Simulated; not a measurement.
# Ta(100) / 4 layers CaO / Ta(100): current against voltage

How does Ta(100) / 4 layers CaO / Ta(100) conduct as the bias rises, and where does the voltage fall?

Calculated with an electronic-structure code; plane-wave DFT, PBE+D3(BJ), PAW files; relaxation of a short slab with its lowest layers held; PAW set soft_1, in the first sound run; inputs show where later runs differ.

### 1. Set-up

The cell holds 16 atoms: 8 Ta, 4 O and 4 Ca. Cell: a = 3.303 Å, b = 3.303 Å, c = 36.961 Å, α = 90.0°, β = 90.0°, γ = 90.0°. It derives from CaO and Ta. Vacuum lies along c.

### 2. Relaxation of a short slab

The distances at the junction aren't known in advance. A short slab of four layers a side finds them cheaply; its lowest layers are held. D3(BJ) dispersion is added in case the barrier binds weakly; it also acts between the metal's atoms, where it tends to overbind.

File input.yaml:

```yaml
crystal:
  lattice:
    - [3.30256, 0.0, 0.0]
    - [0.0, 3.30256, 0.0]
    - [0.0, 0.0, 36.9613307133]
  atoms:
    - { symbol: Ta, position: [0.5, 0.5, 0.1623318177] }
    - { symbol: Ta, position: [0.0, 0.0, 0.2070076984] }
    - { symbol: Ta, position: [0.5, 0.5, 0.251683579] }
    - { symbol: Ta, position: [0.0, 0.0, 0.2963594597] }
    - { symbol: O, position: [0.0, 0.0, 0.3588585739] }
    - { symbol: Ca, position: [0.5, 0.5, 0.3588585739] }
    - { symbol: O, position: [0.5, 0.5, 0.425897555] }
    - { symbol: Ca, position: [0.0, 0.0, 0.425897555] }
    - { symbol: O, position: [0.0, 0.0, 0.4929365361] }
    - { symbol: Ca, position: [0.5, 0.5, 0.4929365361] }
    - { symbol: O, position: [0.5, 0.5, 0.5599755173] }
    - { symbol: Ca, position: [0.0, 0.0, 0.5599755173] }
    - { symbol: Ta, position: [0.5, 0.5, 0.6224746314] }
    - { symbol: Ta, position: [0.0, 0.0, 0.6671505121] }
    - { symbol: Ta, position: [0.5, 0.5, 0.7118263928] }
    - { symbol: Ta, position: [0.0, 0.0, 0.7565022734] }
kpoints:
  mp_grid: { grid: [8, 8, 1] }
hamiltonian:
  xc: pbe
  dispersion: d3bj
  pseudopotentials: { kind: paw, paw: { folder: soft_1 } }
scf:
  occupations: { method: fermi_dirac, width: 0.1 }
relax:
  f_tol: 0.03
  max_steps: 80
  constraints: [{ sites: [0, 1] }]
output:
  write_potential: true
  write_density: true
  volumetric_format: npy
```

Command:

```console
dft run input.yaml --threads 4 --pin off --max-ram 15360MiB --backend cpu --events-out ev --progress --plain --runs-dir out
```

Numbers of over 12 decimals in the logs are rounded to 6 here.

What it wrote:

```text
Warning: crystal.symmetry: narrowed to the stabiliser of the relax constraints — unitary ops 16 → 8; lowered at sites 0, 1, 14, 15 (the operations that carried what is held of a site onto what its image site leaves free; the constrained walk keeps no symmetry that its constraints do not admit)
Engine: dft, aarch64-unknown-linux-gnu
Pseudopotentials: kind: paw
Pseudopotential: Ta, paw, valence charge 13, recommended cutoff 420 eV (normal), soft_1/Ta.paw
Pseudopotential: O, paw, valence charge 6, recommended cutoff 420 eV (normal), soft_1/O.paw
Pseudopotential: Ca, paw, valence charge 10, recommended cutoff 420 eV (normal), soft_1/Ca.paw
Functional definition: PBE
  parameter kappa = 0.804
  parameter beta = 0.066725
  exchange = pbe_x(kappa = kappa, mu = beta*pi^2/3)
  correlation = pbe_c(beta = beta)
Crystal: 16 atoms, lattice volume = 403.134 Å³
Basis set: ecut = 420 eV, 7971 PW (Γ), exchange–correlation on 48×48×500 points (8 copies of the dense FFT grid, shifted against one another)
Bands: 101, of which v1, the nominal top of the filled ones, is band 84 counted from 1 (83 counted from 0)
Symmetry: 8 space group operations
k-points: 15 of 64
Non-local potential: Ta, projectors of the file, l = 0: 3, l = 1: 2, l = 2: 2, l = 3: 1
Non-local potential: O, projectors of the file, l = 0: 2, l = 1: 2, l = 2: 1
Non-local potential: Ca, projectors of the file, l = 0: 3, l = 1: 2, l = 2: 2
PAW form: soft (Blöchl's): semilocal exchange-correlation on the pseudo side does not see the compensation charge
PAW one-centre angular grid: Ta, 590 points (default); XC on 64 Gauss nodes
PAW one-centre angular grid: O, 110 points (default); XC on 64 Gauss nodes
PAW one-centre angular grid: Ca, 110 points (default); XC on 64 Gauss nodes
Initial density: superposition of atomic densities (neutral atoms: chi_scale 0, normalization atom)
Initial wavefunctions: pseudopotential atomic-orbital guess
Functional: x = pbe(κ = 0.804, μ = 0.219515), c = pbe(β = 0.066725)
SCF iter   1: F=—  HF=-89029.949695 eV  |F-HF|=—  |Δ(HF+E_count)|=         —  Δρ=8.61e-2  dr2=1.49e2  ethr=3.10e-3  ⟨swp⟩=15.5  Hψ=9521  notcnv=0
preconditioner: auto → LDOS  [metal: Δε(μ)=0.086 eV  Ē_g=6.184 eV  σ=0.100 eV  W_gap=0.21  n_scr=94 (ndim 8)  ℏωp=14.8 eV  f_vac=0.306  D(μ)=10.31/eV (n_scr^D=68)  β→1.0]
SCF iter   2: F=—  HF=-89065.143713 eV  |F-HF|=—  |Δ(HF+E_count)|=    3.52e1  Δρ=2.11e-1  dr2=3.61e3  ethr=3.10e-3  ⟨swp⟩=16.8  Hψ=17361  notcnv=1  defer=11  recentre
SCF iter   3: F=—  HF=-89021.126506 eV  |F-HF|=—  |Δ(HF+E_count)|=    4.40e1  Δρ=4.68e-2  dr2=8.03e1  ethr=3.10e-3  ⟨swp⟩=15.2  Hψ=9862  notcnv=0  defer=21
SCF iter   4: F=—  HF=-89018.130186 eV  |F-HF|=—  |Δ(HF+E_count)|=    3.00e0  Δρ=1.24e-2  dr2=6.35e0  ethr=3.10e-3  ⟨swp⟩=9.9  Hψ=4317  notcnv=0  defer=11
SCF iter   5: F=—  HF=-89017.205823 eV  |F-HF|=—  |Δ(HF+E_count)|=   9.24e-1  Δρ=4.94e-3  dr2=1.17e0  ethr=3.10e-3  ⟨swp⟩=4.3  Hψ=2611  notcnv=0  defer=6
SCF iter   6: F=—  HF=-89016.826424 eV  |F-HF|=—  |Δ(HF+E_count)|=   3.79e-1  Δρ=3.69e-3  dr2=2.55e-1  ethr=6.95e-4  ⟨swp⟩=8.1  Hψ=3161  notcnv=0  defer=13
SCF iter   7: F=—  HF=-89016.872871 eV  |F-HF|=—  |Δ(HF+E_count)|=   4.64e-2  Δρ=3.57e-3  dr2=7.61e-1  ethr=1.52e-4  ⟨swp⟩=5.3  Hψ=2679  notcnv=0  defer=14  recentre
SCF iter   8: F=—  HF=-89016.809751 eV  |F-HF|=—  |Δ(HF+E_count)|=   6.31e-2  Δρ=2.90e-3  dr2=1.10e-1  ethr=1.52e-4  ⟨swp⟩=2.6  Hψ=2330  notcnv=0  defer=7
SCF iter   9: F=—  HF=-89016.806117 eV  |F-HF|=—  |Δ(HF+E_count)|=   3.63e-3  Δρ=6.80e-4  dr2=3.59e-2  ethr=6.53e-5  ⟨swp⟩=2.5  Hψ=2014  notcnv=0  defer=6
SCF iter  10: F=—  HF=-89016.803524 eV  |F-HF|=—  |Δ(HF+E_count)|=   2.59e-3  Δρ=5.09e-4  dr2=4.93e-3  ethr=2.14e-5  ⟨swp⟩=2.1  Hψ=1833  notcnv=0  defer=6
SCF iter  11: F=—  HF=-89016.803384 eV  |F-HF|=—  |Δ(HF+E_count)|=   1.41e-4  Δρ=1.52e-4  dr2=4.65e-4  ethr=2.93e-6  ⟨swp⟩=2.2  Hψ=2066  notcnv=0  defer=6
SCF iter  12: F=-89016.803366 eV  HF=-89016.803359 eV  |F-HF|=6.64e-6  |Δ(HF+E_count)|=   2.48e-5  Δρ=4.34e-5  dr2=1.21e-5  ethr=1.34e-8  ⟨swp⟩=13.9  Hψ=15347  notcnv=0
SCF 1 converged in 12 iterations: F = -89016.803366 eV  dr2 = 1.21e-5
  greatest PAW one-centre occupation: 0.999 electrons in one spin orbital (limit 2), on the Ta atom at site 14 (counted from 0), in its partial waves of l = 0
relax step   1: F+E_penalty+E_count = -89016.80336554 eV  Δ(F+E_penalty+E_count) = +0.000e0 eV  max|allowed force component| = 9.891e-1 eV/Å  Δτ_max = 0.0000 Å  (12 SCF iters, dr2 threshold 2.25e-5 eV, accepted)
Initial density: handed on by an earlier stage of this run
Initial wavefunctions: those handed on with the density
SCF iter   1: F=—  HF=-89017.087281 eV  |F-HF|=—  |Δ(HF+E_count)|=         —  Δρ=1.02e-2  dr2=6.31e0  ethr=3.10e-3  ⟨swp⟩=8.6  Hψ=4215  notcnv=0  defer=7
preconditioner: auto → LDOS  [metal: Δε(μ)=0.012 eV  Ē_g=6.536 eV  σ=0.100 eV  W_gap=0.03  n_scr=94 (ndim 8)  ℏωp=15.7 eV  f_vac=0.315  D(μ)=11.45/eV (n_scr^D=86)  β→1.0]
SCF iter   2: F=—  HF=-89016.953012 eV  |F-HF|=—  |Δ(HF+E_count)|=   1.34e-1  Δρ=4.60e-3  dr2=2.94e-1  ethr=3.10e-3  ⟨swp⟩=3.4  Hψ=2173  notcnv=0  defer=8
SCF iter   3: F=—  HF=-89016.931562 eV  |F-HF|=—  |Δ(HF+E_count)|=   2.14e-2  Δρ=1.82e-3  dr2=4.59e-2  ethr=1.75e-4  ⟨swp⟩=2.3  Hψ=2317  notcnv=0  defer=7
SCF iter   4: F=—  HF=-89016.927069 eV  |F-HF|=—  |Δ(HF+E_count)|=   4.49e-3  Δρ=9.06e-4  dr2=7.38e-3  ethr=2.73e-5  ⟨swp⟩=2.1  Hψ=2087  notcnv=0  defer=7
SCF iter   5: F=—  HF=-89016.926789 eV  |F-HF|=—  |Δ(HF+E_count)|=   2.80e-4  Δρ=7.69e-4  dr2=2.99e-3  ethr=4.39e-6  ⟨swp⟩=2.5  Hψ=2036  notcnv=0  defer=7
SCF iter   6: F=—  HF=-89016.926321 eV  |F-HF|=—  |Δ(HF+E_count)|=   4.69e-4  Δρ=2.36e-4  dr2=5.85e-4  ethr=1.78e-6  ⟨swp⟩=2.8  Hψ=2250  notcnv=0  defer=7
SCF iter   7: F=—  HF=-89016.926270 eV  |F-HF|=—  |Δ(HF+E_count)|=   5.08e-5  Δρ=8.05e-5  dr2=1.05e-4  ethr=3.48e-7  ⟨swp⟩=2.5  Hψ=2130  notcnv=0  defer=7
SCF iter   8: F=-89016.926265 eV  HF=-89016.926271 eV  |F-HF|=5.63e-6  |Δ(HF+E_count)|=   1.18e-6  Δρ=3.35e-5  dr2=9.62e-6  ethr=3.64e-8  ⟨swp⟩=12.1  Hψ=14219  notcnv=0
SCF 2 converged in 8 iterations: F = -89016.926265 eV  dr2 = 9.62e-6
  greatest PAW one-centre occupation: 0.999 electrons in one spin orbital (limit 2), on the Ta atom at site 1 (counted from 0), in its partial waves of l = 0
relax step   2: F+E_penalty+E_count = -89016.92626527 eV  Δ(F+E_penalty+E_count) = -1.229e-1 eV  max|allowed force component| = 8.134e-1 eV/Å  Δτ_max = 0.1917 Å  (8 SCF iters, dr2 threshold 6.12e-5 eV, accepted)
[...]
SCF iter   4: F=—  HF=-89017.007455 eV  |F-HF|=—  |Δ(HF+E_count)|=   6.81e-3  Δρ=1.16e-3  dr2=1.48e-2  ethr=5.51e-5  ⟨swp⟩=2.1  Hψ=2395  notcnv=0  defer=7
SCF iter   5: F=—  HF=-89017.006597 eV  |F-HF|=—  |Δ(HF+E_count)|=   8.58e-4  Δρ=8.07e-4  dr2=4.07e-3  ethr=8.79e-6  ⟨swp⟩=2.0  Hψ=2022  notcnv=0  defer=6
SCF iter   6: F=—  HF=-89017.006089 eV  |F-HF|=—  |Δ(HF+E_count)|=   5.08e-4  Δρ=1.34e-4  dr2=2.34e-4  ethr=2.42e-6  ⟨swp⟩=2.6  Hψ=2138  notcnv=0  defer=6
SCF iter   7: F=—  HF=-89017.006085 eV  |F-HF|=—  |Δ(HF+E_count)|=   4.31e-6  Δρ=5.65e-5  dr2=4.45e-5  ethr=1.39e-7  ⟨swp⟩=2.3  Hψ=2137  notcnv=0  defer=6
SCF iter   8: F=-89017.006085 eV  HF=-89017.006088 eV  |F-HF|=3.01e-6  |Δ(HF+E_count)|=   2.48e-6  Δρ=3.14e-5  dr2=5.27e-6  ethr=2.46e-8  ⟨swp⟩=13.5  Hψ=15387  notcnv=0
SCF 3 converged in 8 iterations: F = -89017.006085 eV  dr2 = 5.27e-6
relax step   3: F+E_penalty+E_count = -89017.00608465 eV  Δ(F+E_penalty+E_count) = -7.982e-2 eV  max|allowed force component| = 3.752e-1 eV/Å  Δτ_max = 0.1943 Å  (8 SCF iters, dr2 threshold 4.13e-5 eV, accepted)
[...]
relax step   4: F+E_penalty+E_count = -89017.08330076 eV  Δ(F+E_penalty+E_count) = -7.722e-2 eV  max|allowed force component| = 1.313e-1 eV/Å  Δτ_max = 0.2000 Å  (8 SCF iters, dr2 threshold 3.00e-5 eV, accepted)
[...]
relax step   5: F+E_penalty+E_count = -89017.12088394 eV  Δ(F+E_penalty+E_count) = -3.758e-2 eV  max|allowed force component| = 5.446e-2 eV/Å  Δτ_max = 0.1949 Å  (9 SCF iters, dr2 threshold 2.11e-6 eV, accepted)
[...]
relax step   6: F+E_penalty+E_count = -89017.12555612 eV  Δ(F+E_penalty+E_count) = -4.672e-3 eV  max|allowed force component| = 5.451e-2 eV/Å  Δτ_max = 0.1078 Å  (11 SCF iters, accepted)
SCF iter   1: F=—  HF=-89017.126590 eV  |F-HF|=—  |Δ(HF+E_count)|=         —  Δρ=6.08e-4  dr2=2.08e-2  ethr=1.22e-4  ⟨swp⟩=2.1  Hψ=2504  notcnv=0  defer=4
preconditioner: auto → LDOS  [metal: Δε(μ)=0.017 eV  Ē_g=6.546 eV  σ=0.100 eV  W_gap=0.04  n_scr=94 (ndim 8)  ℏωp=15.6 eV  f_vac=0.330  D(μ)=12.26/eV (n_scr^D=94)  β→1.0]
SCF iter   2: F=—  HF=-89017.126105 eV  |F-HF|=—  |Δ(HF+E_count)|=   4.85e-4  Δρ=2.41e-4  dr2=1.43e-3  ethr=1.24e-5  ⟨swp⟩=1.0  Hψ=1755  notcnv=0  defer=4
SCF iter   3: F=—  HF=-89017.126073 eV  |F-HF|=—  |Δ(HF+E_count)|=   3.29e-5  Δρ=1.26e-4  dr2=1.65e-4  ethr=8.53e-7  ⟨swp⟩=2.0  Hψ=2000  notcnv=0  defer=4
SCF iter   4: F=—  HF=-89017.126041 eV  |F-HF|=—  |Δ(HF+E_count)|=   3.12e-5  Δρ=4.94e-5  dr2=2.76e-5  ethr=9.81e-8  ⟨swp⟩=2.0  Hψ=2515  notcnv=0  defer=4
SCF iter   5: F=—  HF=-89017.125915 eV  |F-HF|=—  |Δ(HF+E_count)|=   1.26e-4  Δρ=3.51e-5  dr2=9.36e-6  ethr=1.64e-8  ⟨swp⟩=2.5  Hψ=2719  notcnv=0  defer=4
SCF iter   6: F=—  HF=-89017.125914 eV  |F-HF|=—  |Δ(HF+E_count)|=   7.95e-7  Δρ=1.80e-5  dr2=3.17e-6  ethr=5.57e-9  ⟨swp⟩=2.9  Hψ=2004  notcnv=0  defer=4
SCF iter   7: F=—  HF=-89017.125914 eV  |F-HF|=—  |Δ(HF+E_count)|=   3.11e-7  Δρ=4.70e-6  dr2=3.32e-7  ethr=1.89e-9  ⟨swp⟩=2.6  Hψ=2137  notcnv=0  defer=4
SCF iter   8: F=-89017.125914 eV  HF=-89017.125914 eV  |F-HF|=4.37e-9  |Δ(HF+E_count)|=  7.42e-10  Δρ=2.10e-6  dr2=2.80e-8  ethr=5.95e-11  ⟨swp⟩=10.7  Hψ=11197  notcnv=0
SCF 7 converged in 8 iterations: F = -89017.125914 eV  dr2 = 2.80e-8
relax step   7: F+E_penalty+E_count = -89017.12591417 eV  Δ(F+E_penalty+E_count) = -3.580e-4 eV  max|allowed force component| = 1.891e-2 eV/Å  Δτ_max = 0.0078 Å  (8 SCF iters, accepted)
NSCF: frozen V_eff on 15 k-points
the band table was solved once a step of the walk had ended and its energy, with any forces and stress, was formed, with the checks that follow a solve (7545 applications of the Hamiltonian). They found nothing against the state; the energy, forces and stress were not computed again (output.eigenvalues in the input reference)
WARN: The output density's exchange-correlation potential varies sharply where the density is thin. Do not read a vacuum level from v_tot or v_xc, or from such a field of the output density. On a cell that repeats whose density bears no net charge and no dipole along the vacuum's axis use v_es (v_loc + v_h of the components); under efield.dipole_correction with no amplitude use v_es + v_field, which holds any externa [...]
SCF converged after 8 iterations
Free energy (F): -89017.125914 eV
Harris-Foulkes:  -89017.125914 eV  (|F-HF|=4.37e-9)
Internal energy: -89016.722433 eV  (E = F + TS)
E sigma→0 (E₀):  -89016.924174 eV
Entropy (-TS):   -0.403481 eV (-25.218 meV/atom)
Fermi energy:    8.448912 eV
--- Per-component energies (eV) ---
  E_band       = -2507.862860
  E_kinetic    = 4852.193668
  E_local      = -197007.962001  (includes V_loc(G=0)·N_el)
  E_nonlocal   = 483.530397
  E_hartree    = 96663.209238
  E_xc         = -3373.213965
  E_vxc        = -2876.639059  (∫ρ·V_xc dr)
  E_paw        = -70548.884283  (= ΣΔE_a)
  E_vpaw       = -1285.410077  (= ΣTr[D̂ρ^β])
  E_aug_tail   = 0.003776  (compensation charges beyond the density's cutoff)
  E_ewald      = 79920.842392
  E_disp       = -6.441656  (pairwise vdW)
  E_smearing   = -0.403481  (= −TS)
  E_closure    = 0.000000  (closes the sum)
  Σ components = -89017.125914   (vs F -89017.125914, Δ=0.00e0)
--- Forces (eV/Å), atoms counted from 1 ---
  atom   1  Ta     0.00000000     0.00000000     0.85983666
  atom   2  Ta    -0.00000000    -0.00000000    -0.86444140
  atom   3  Ta     0.00000000     0.00000000     0.00428033
  atom   4  Ta    -0.00000000     0.00000000    -0.00087430
  atom   5  O      0.00000000     0.00000000     0.00498417
  atom   6  Ca    -0.00000000     0.00000000    -0.00584338
  atom   7  O      0.00000000    -0.00000000     0.00022669
  atom   8  Ca    -0.00000000    -0.00000000    -0.00522182
  atom   9  O      0.00000000     0.00000000     0.00211305
  atom  10  Ca    -0.00000000    -0.00000000    -0.00598881
  atom  11  O     -0.00000000    -0.00000000    -0.00276186
  atom  12  Ca     0.00000000     0.00000000     0.01890663
  atom  13  Ta    -0.00000000    -0.00000000    -0.00424705
  atom  14  Ta    -0.00000000     0.00000000    -0.00732747
  atom  15  Ta     0.00000000    -0.00000000     0.00463840
  atom  16  Ta     0.00000000    -0.00000000     0.00171744
  max |Σ_I F_I| component: 2.73e-6 eV/Å
--- Band table (eV; the first three rows and the last of 15) ---
  k-point 0: bands = [... 80 lower, 8.8758, 8.8758, 8.9425, 8.9478, 9.0026, 9.0026, 9.0750, 9.1357, ... 13 higher]
  k-point 1: bands = [... 80 lower, 8.3438, 8.4286, 8.4917, 8.6209, 9.0882, 9.1020, 9.1382, 9.3184, ... 13 higher]
  k-point 2: bands = [... 80 lower, 7.7127, 7.8303, 8.3183, 8.4429, 8.8803, 8.9177, 8.9749, 9.0509, ... 13 higher]
  k-point 14: bands = [... 80 lower, 7.7056, 7.7056, 7.7829, 7.7829, 8.7545, 8.7545, 9.1918, 9.1918, ... 13 higher]
--- Relaxed structure (7 steps of the walk, 7 accepted, 0 SCFs on fresh bases) ---
  F+E_penalty+E_count = -89017.12591417 eV   max|allowed force component| = 1.891e-2 eV/Å
  atoms:
    - { symbol: Ta, position: [0.500000, 0.500000, 0.162332] }
    - { symbol: Ta, position: [0.0, 0.0, 0.207008] }
    - { symbol: Ta, position: [0.500000, 0.500000, 0.251596] }
    - { symbol: Ta, position: [-8.278257094398183e-18, 0, 0.292552] }
    - { symbol: O, position: [-1.559072912400203e-17, 0, 0.351689] }
    - { symbol: Ca, position: [0.500000, 0.500000, 0.352654] }
    - { symbol: O, position: [0.500000, 0.500000, 0.417935] }
    - { symbol: Ca, position: [-1.7248939833636378e-17, 0, 0.417965] }
    - { symbol: O, position: [-2.154325715343701e-17, 0, 0.483029] }
    - { symbol: Ca, position: [0.500000, 0.500000, 0.483042] }
    - { symbol: O, position: [0.500000, 0.500000, 0.549275] }
    - { symbol: Ca, position: [-2.5426681320365053e-17, 0, 0.548282] }
    - { symbol: Ta, position: [0.500000, 0.500000, 0.608300] }
    - { symbol: Ta, position: [-3.82706613774201e-17, 0, 0.649550] }
    - { symbol: Ta, position: [0.500000, 0.500000, 0.694649] }
    - { symbol: Ta, position: [-4.649147896655035e-17, 0, 0.735121] }
```

The job ended after 2.7 min (4 threads of Arm Neoverse V1, shared host; peak memory 1.3 GiB; 11 min of CPU time).

The steps of the relaxation:

| step | energy less that of the first step (eV) | largest force component (eV/Å) |
| --- | --- | --- |
| 1 | 0.0000 | 0.9891 |
| 2 | -0.1229 | 0.8134 |
| 3 | -0.2027 | 0.3752 |
| 4 | -0.2799 | 0.1313 |
| 5 | -0.3175 | 0.0545 |
| 6 | -0.3222 | 0.0545 |
| 7 | -0.3225 | 0.0189 |

The atoms that moved most (Å):

| atom | dx | dy | dz | length |
| --- | --- | --- | --- | --- |
| Ta16 | 0.000 | 0.000 | -0.790 | 0.790 |
| Ta14 | 0.000 | 0.000 | -0.651 | 0.651 |
| Ta15 | 0.000 | 0.000 | -0.635 | 0.635 |
| Ta13 | 0.000 | 0.000 | -0.524 | 0.524 |
| Ca12 | 0.000 | 0.000 | -0.432 | 0.432 |
| O11 | 0.000 | 0.000 | -0.396 | 0.396 |
| O9 | 0.000 | 0.000 | -0.366 | 0.366 |
| Ca10 | 0.000 | 0.000 | -0.366 | 0.366 |

This step gave:

| Item | Value |
| --- | --- |
| free energy | -89017.1259 eV |
| energy at zero smearing | -89016.9242 eV |
| Fermi energy | 8.449 eV |

The largest force component on a free atom ends at 0.019 eV/Å, under the tolerance of 0.03, after 7 steps.

[end of part 1 of 2]

[Logs are printed without paths, hosts, clocks, repeated set-up lines and the standing remarks that a program may print on its own settings, such as how far it seeks lower states.]

[Hosts, paths, dates, database ids (printed as entryN), source tags and the programs' standing remarks are cut or masked in the printed files.]
